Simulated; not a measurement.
# Changing one interface of Ni/hBN/Cu, part 5 of 9

Aim: how does a layer inserted at one face change the conductance of Ni/hBN/Cu? The lower electrode is Ni fcc(111), the upper one Cu fcc(111); the barrier is hBN sheets (three sheets in the relaxed core). In the first transport cell, after relaxation, the nearest pair of electrode and barrier is Ni–N at 2.11 Å, along the normal, at the lower face and Cu–N at 3.10 Å, along the normal, too long for a bond, at the upper one. A gap without bonds adds to the barrier. Added layers are forced onto the same net, whatever their own spacing. All share a net of side 2.489 Å, which strains the lower electrode by +0.0 %, the upper one by -3.0 % and the barrier by -0.8 %, against typed lattice constants near PBE's. The first steps treat the bulk electrodes alone.

PBE+D3(BJ) DFT, plane waves, PAW files (the session's first sound run).

So far. Step 4 (Relaxation, 14 atoms): The largest force component on a free atom ends at 0.038 eV/Å. The work functions of the outer faces are 5.07 and 4.85 eV. Step 5 (Transmission over a wide range of energy, inserted …): At the Fermi level the transmission is 2.0e-4 (up) and 2.0e-4 (down), as a zone mean for one spin on this coarse mesh. At the Fermi level the layers of this cell's barrier hold from 0.0020 to 0.042 states an eV and atom.

## (6) Conductance, inserted clean, atomic planes in the barrier 3

Level of this step: PBE DFT, plane waves, PAW files; ballistic transmission by layer matching between semi-infinite leads.

The conductance needs T(E) within ten thermal energies of the Fermi level, on steps under 1.5 kT, and a finer mesh (42×42), since the current can rest on few wavevectors.

Input file input.yaml:

```yaml
crystal:
  lattice:
    - [2.489, 0.0, 0.0]
    - [-1.2445, 2.15553723, 0.0]
    - [0.0, 0.0, 58.1893292308]
  atoms:
    - { symbol: Ni, position: [0.0, 0.0, 0.1202969701], spin: 0.7 }
    - { symbol: Ni, position: [0.33333333, 0.66666667, 0.1546010703], spin: 0.7 }
    - { symbol: Ni, position: [0.66666667, 0.33333333, 0.1889051705], spin: 0.7 }
    - { symbol: Ni, position: [0.0, 0.0, 0.2232092707], spin: 0.7 }
    - { symbol: Ni, position: [0.33333333, 0.66666667, 0.2575133709], spin: 0.7 }
    - { symbol: Ni, position: [0.66666667, 0.33333333, 0.2918174711], spin: 0.7 }
    - { symbol: Ni, position: [0.0, 0.0, 0.3261215713], spin: 0.7 }
    - { symbol: Ni, position: [0.33333333, 0.66666667, 0.3604256715], spin: 0.7 }
    - { symbol: Ni, position: [0.66666667, 0.33333333, 0.3947297717], spin: 0.7 }
    - { symbol: Ni, position: [0.0, 0.0, 0.4290163458], spin: 0.7 }
    - { symbol: B, position: [0.66666667, 0.33333333, 0.4632987753] }
    - { symbol: "N", position: [0.0, 0.0, 0.4652935247] }
    - { symbol: "N", position: [0.66666667, 0.33333333, 0.5201415887] }
    - { symbol: B, position: [0.0, 0.0, 0.5201636702] }
    - { symbol: B, position: [0.66666667, 0.33333333, 0.5771409822] }
    - { symbol: "N", position: [0.0, 0.0, 0.5769266956] }
    - { symbol: Cu, position: [0.0, 0.0, 0.6302149582] }
    - { symbol: Cu, position: [0.33333333, 0.66666667, 0.6659069044] }
    - { symbol: Cu, position: [0.66666667, 0.33333333, 0.701539592] }
    - { symbol: Cu, position: [0.0, 0.0, 0.7371722796] }
    - { symbol: Cu, position: [0.33333333, 0.66666667, 0.7728049671] }
    - { symbol: Cu, position: [0.66666667, 0.33333333, 0.8084376547] }
    - { symbol: Cu, position: [0.0, 0.0, 0.8440703423] }
    - { symbol: Cu, position: [0.33333333, 0.66666667, 0.8797030299] }
magnetization:
  spin_polarized: true
kpoints:
  mp_grid: { grid: [12, 12, 1] }
scf:
  occupations: { method: fermi_dirac, width: 0.1 }
  max_iter: 150
hamiltonian:
  xc: pbe
output:
  transmission:
    kmesh: [42, 42]
    e_range: [-0.26, 0.27]
    de: 0.0375
    leads: [[4, 5], [20, 21]]
```

Launch:

```console
$ dft run input.yaml --threads 4 --pin off --max-ram 12288MiB --backend cpu --events-out ev --progress --plain --runs-dir out
```

Numbers of over 12 decimals in the logs are rounded to 6 here.

The program printed:

```text
[...]
Crystal: 24 atoms, lattice volume = 312.193 Å³
Basis set: ecut = 420 eV, 5841 PW (Γ)
Bands: 218, of which v1, the nominal top of the filled ones, is band 178 counted from 1 (177 counted from 0)
Symmetry: 6 space group operations
[...]
k-points: 19 of 144 (time reversal used)
[...]
Starting moments: Σ|m| = 7 μB on 10 of 24 sites
[...]
SCF iter   1: F=—  HF=-113022.148323 eV  |F-HF|=—  |Δ(HF+E_count)|=         —  Δρ=1.73e-1 (↑1.57e-1 ↓1.73e-1)  dr2=9.22e3  dr2_m=6.20e0  M=1.172 μB ∫|m|=1.393 μB  β_m=0.30  ethr=3.10e-3  ⟨swp⟩=6.4  Hψ=32367  notcnv=0  defer=192
[...]
SCF iter  22: F=-113023.599106 eV  HF=-113023.599106 eV  |F-HF|=9.39e-8  |Δ(HF+E_count)|=   1.73e-9  Δρ=1.34e-6 (↑4.40e-7 ↓1.34e-6)  dr2=9.41e-8  dr2_m=7.90e-10  M=6.307 μB ∫|m|=7.217 μB  ethr=5.43e-12  ⟨swp⟩=11.1  Hψ=36531  notcnv=0
SCF 1 converged in 22 iterations: F = -113023.599106 eV  dr2 = 9.41e-8
[...]
transmission: 1420 of 14196 steps passed
transmission: 2840 of 14196 steps passed
[...]
transmission: 14196 of 14196 steps passed
SCF converged after 22 iterations
Magnetization: 6.3073 μB (181.1536 up, 174.8464 down)
Absolute magnetization: 7.2244 μB (∫|ρ↑−ρ↓|, with the PAW one-centre terms)
[...]
Per-site moments (μB) at R_I (Å): [(0.713592, 1.014581), (0.716867, 1.014581), (0.674195, 1.014581), (0.667208, 1.014581), (0.666838, 1.014581), (0.668855, 1.014581), (0.665099, 1.014581), (0.664048, 1.014581), (0.652975, 1.014240), (0.591071, 0.870765), (-0.00257047, 0.594703), (0.012026, 0.594703), (0.000431238, 0.592773), (-5.286041492439591e-6, 0.592773), (1.3468251818800938e-6, 0.592795), (2.272254252756627e-6,  [...]
Free energy (F): -113023.599106 eV
[...]
Internal energy: -113022.957191 eV  (E = F + TS)
E sigma→0 (E₀):  -113023.278149 eV
Entropy (-TS):   -0.641915 eV (-26.746 meV/atom)
Fermi energy:    11.773501 eV
[...]
--- Band table (eV; the first three rows and the last of 38) ---
  k-point 0 ↑: bands = [... 174 lower, 10.4589, 10.4833, 10.4833, 10.5284, 10.5284, 10.6702, 10.6702, 10.8369, ... 36 higher]
  k-point 1 ↑: bands = [... 174 lower, 10.4607, 10.5146, 10.5343, 10.5633, 10.5804, 10.5836, 10.6547, 10.6903, ... 36 higher]
  k-point 2 ↑: bands = [... 174 lower, 10.4226, 10.5489, 10.5809, 10.5849, 10.6445, 10.7345, 10.8321, 10.8693, ... 36 higher]
  k-point 18 ↓: bands = [... 174 lower, 13.8710, 14.2455, 14.3647, 15.3559, 15.3560, 15.3776, 15.4811, 15.4819, ... 36 higher]
--- Transmission ---
  basis      : 43 plane waves across, 42 finite elements along
  points     : 169, standing for a mesh of 42 x 42
  filling    : by the input's occupations and mesh, since the crystals that have channels conduct as metals do. If one of these is a semiconductor, that mesh has misplaced its level
[...]
filled         : 19.8 meV under the level at which it is neutral
    channels       : 6.445578e-1 up, 1.769841e0 down
    conductance    : 1.7430e15 S/m² at 300 K; may be off by some 0.0 % by where its bands' edges are placed, 0.8 % from the k-mesh, 1.3 % from the distance to neutral
    slowest decay  : 0.0298 /Å at (0.0238, 0.0000)
[...]
filled         : 10.1 meV under the level at which it is neutral
    channels       : 7.772109e-1 up, 7.772109e-1 down
[...]
slowest decay  : 0.0493 /Å at (0.0714, 0.0476)
  junction   : crystal 0 to crystal 1, 16.67 to 42.56 Å
    transmission   : 1.988744e-4 up, 1.971723e-4 down
    conductance    : 2.8345e11 S/m² at 300 K (2.8484e11 on every other point, 2.8379e11 on every other energy)
    error estimate : 0.1 % from the energy spacing and 1.3 % from band edges of the leads and from resonances (wavevectors taken as independent; lower de), 3.7 % from the k-mesh, 7.3 % from the steps of its leads' Hamiltonians or their offsets (lay more layers), 0.9 % from the distance to neutral
    resistance     : 3.5271e0 Ω µm² beyond half of each lead's own
```

It took 7.8 min on 4 threads of Intel Xeon Platinum 8259CL at 2.50GHz (Skylake/Cascade Lake), shared host; peak memory 2.9 GiB; 28 min of CPU time.

Numbers from this step:

- transmission at the Fermi level, spin up: 1.99e-4
- transmission at the Fermi level, spin down: 1.97e-4
- ballistic conductance of the lower lead: 1.74e15 S/m²
- ballistic conductance of the upper lead: 1.12e15 S/m²
- junction conductance: 2.83e11 S/m²
- error estimates by source, in the log's order: 0.1, 1.3, 3.7, 7.3, 0.9 %
- resistance-area product beyond the leads: 3.527 Ω um²

Each spin. Table of transmission, zone mean by energy, zero at the Fermi level:

| energy (eV) | transmission, up | transmission, down |
| --- | --- | --- |
| -0.260 | 2.0e-4 | 1.5e-4 |
| -0.223 | 2.0e-4 | 1.6e-4 |
| -0.185 | 2.0e-4 | 1.6e-4 |
| -0.147 | 2.0e-4 | 1.7e-4 |
| -0.110 | 2.0e-4 | 1.9e-4 |
| -0.072 | 2.0e-4 | 1.8e-4 |
| -0.035 | 2.0e-4 | 1.8e-4 |
| 0.003 | 2.0e-4 | 2.0e-4 |
| 0.040 | 2.0e-4 | 2.0e-4 |
| 0.077 | 2.0e-4 | 2.1e-4 |
| 0.115 | 2.0e-4 | 2.2e-4 |
| 0.152 | 2.0e-4 | 2.3e-4 |
| 0.190 | 2.0e-4 | 2.3e-4 |
| 0.228 | 2.1e-4 | 2.4e-4 |
| 0.265 | 2.0e-4 | 2.4e-4 |

Each spin. Table of open channels, zone mean by energy, zero at the Fermi level:

| energy (eV) | lower lead, up | upper lead, up | lower lead, down | upper lead, down |
| --- | --- | --- | --- | --- |
| -0.260 | 0.587 | 0.75 | 1.51 | 0.75 |
| -0.223 | 0.600 | 0.764 | 1.51 | 0.764 |
| -0.185 | 0.600 | 0.770 | 1.52 | 0.770 |
| -0.147 | 0.607 | 0.770 | 1.58 | 0.770 |
| -0.110 | 0.614 | 0.777 | 1.63 | 0.777 |
| -0.072 | 0.628 | 0.777 | 1.68 | 0.777 |
| -0.035 | 0.628 | 0.770 | 1.72 | 0.770 |
| 0.003 | 0.645 | 0.777 | 1.77 | 0.777 |
| 0.040 | 0.655 | 0.770 | 1.84 | 0.770 |
| 0.077 | 0.658 | 0.777 | 1.86 | 0.777 |
| 0.115 | 0.665 | 0.784 | 2.01 | 0.784 |
| 0.152 | 0.672 | 0.798 | 1.92 | 0.798 |
| 0.190 | 0.679 | 0.808 | 1.73 | 0.808 |
| 0.228 | 0.692 | 0.804 | 1.43 | 0.804 |
| 0.265 | 0.689 | 0.804 | 1.26 | 0.804 |

Transmission over k1 and k2. At 0.0025 eV from the Fermi level, spin up.

Values in units of 1e-3, 12 rows by 16 columns, each cell a mean:
```
0.1 0.1 0.0 0.0 0.0 0.0 0.0 0.1 0.1 0.0 0.0 0.0 0.0 0.0 0.0 0.0
0.0 0.0 0.0 0.1 0.1 0.1 0.1 0.1 0.0 0.0 0.0 0.0 0.0 0.0 0.0 0.0
0.0 0.0 0.1 0.2 0.3 0.4 0.4 0.4 0.2 0.1 0.0 0.0 0.0 0.0 0.0 0.0
0.0 0.0 0.1 0.3 0.6 0.8 0.9 0.9 0.7 0.4 0.2 0.1 0.0 0.0 0.0 0.0
0.0 0.0 0.1 0.4 0.7 1.2 0.8 0.5 0.9 0.9 0.6 0.3 0.1 0.0 0.0 0.0
0.1 0.0 0.1 0.3 0.6 1.1 0.4 0.0 0.0 0.5 1.0 0.5 0.2 0.1 0.0 0.1
0.1 0.1 0.0 0.1 0.3 0.7 1.0 0.3 0.0 0.0 1.0 0.8 0.4 0.2 0.0 0.1
0.0 0.0 0.0 0.0 0.1 0.3 0.6 1.0 0.9 0.9 1.2 0.8 0.5 0.2 0.1 0.0
0.0 0.0 0.0 0.0 0.0 0.1 0.2 0.4 0.6 0.8 0.7 0.6 0.4 0.2 0.1 0.0
0.0 0.0 0.0 0.0 0.0 0.0 0.0 0.1 0.2 0.3 0.3 0.3 0.2 0.1 0.0 0.0
0.0 0.0 0.0 0.0 0.0 0.0 0.0 0.0 0.0 0.1 0.1 0.1 0.1 0.0 0.0 0.0
0.1 0.0 0.0 0.0 0.0 0.0 0.0 0.1 0.1 0.0 0.0 0.0 0.0 0.0 0.0 0.1
```
Columns: k1 (b1) from -0.5 to 0.476; rows upwards: k2 (b2) from -0.5 to 0.476.

Transmission over k1 and k2. At 0.0025 eV from the Fermi level, spin dn.

Ten even steps from '_' (0.00 × 1e-3) to '@' (1.11 × 1e-3), each cell a mean:
```
__..__________________________..____________________________
______________....::....____________________________________
__________....::::::::::..::..______________________________
______............::::::............________________________
______........::::::------::::..........____________________
______--....::::--============--::::..::::__________________
______==::::::--==++**######**++==--::::::--________________
______::::::::--++**%%@@@@%%%%%%##++==--::::::..____________
______......::--++**@@%%::__..++%%%%**==--::......__________
______......::--==**@@==__________==@@##==--::......________
....______....::==++%%@@..__________**@@**==--::..________..
__________....::--==**%%##__________..%%%%++==::......______
__________......::--==**%%##--______..%%%%**==--::..::..____
______________::..::--==++##%%%%++==%%@@%%**==--::..::..____
________________::::::::--==**##%%%%%%%%##++==--::..::--____
__________________::::..::::--==++++++++++==----::..::--____
____________________..::....::::------------::::......::____
________________________..........::::::::::::..........____
____________________________..__........::::..........______
________________________________......::----::......________
____________________________________________________________
______________________________..__________________________..
```
Columns: k1 (b1) from -0.5 to 0.476; rows upwards: k2 (b2) from -0.5 to 0.476.

G = 2.8e11 S/m² (1/G = 3.53 Ω µm²). The largest error estimate is 7.3 %, from the leads' potential steps. In the worse lead the potential repeats within 24 meV, which the program lets pass, though it still puts 7.3 % of error on the junction's conductance through them. By hand, Landauer's formula with T at one energy: G = (e²/h) ΣT / A = 3.874e-5 S × 4.0e-4 / 5.365 Å² = 2.9e11 S/m², with T summed over both spins. The printed value averages T over the Fermi window and is 0.99 times this.

(Part 5 of 9 ends here.)

[Logs are printed without paths, hosts, clocks, repeated set-up lines and the standing remarks that a program may print on its own settings, such as how far it seeks lower states.]

[Hosts, paths, dates, database ids (printed as entryN), source tags and the programs' standing remarks are cut or masked in the printed files.]
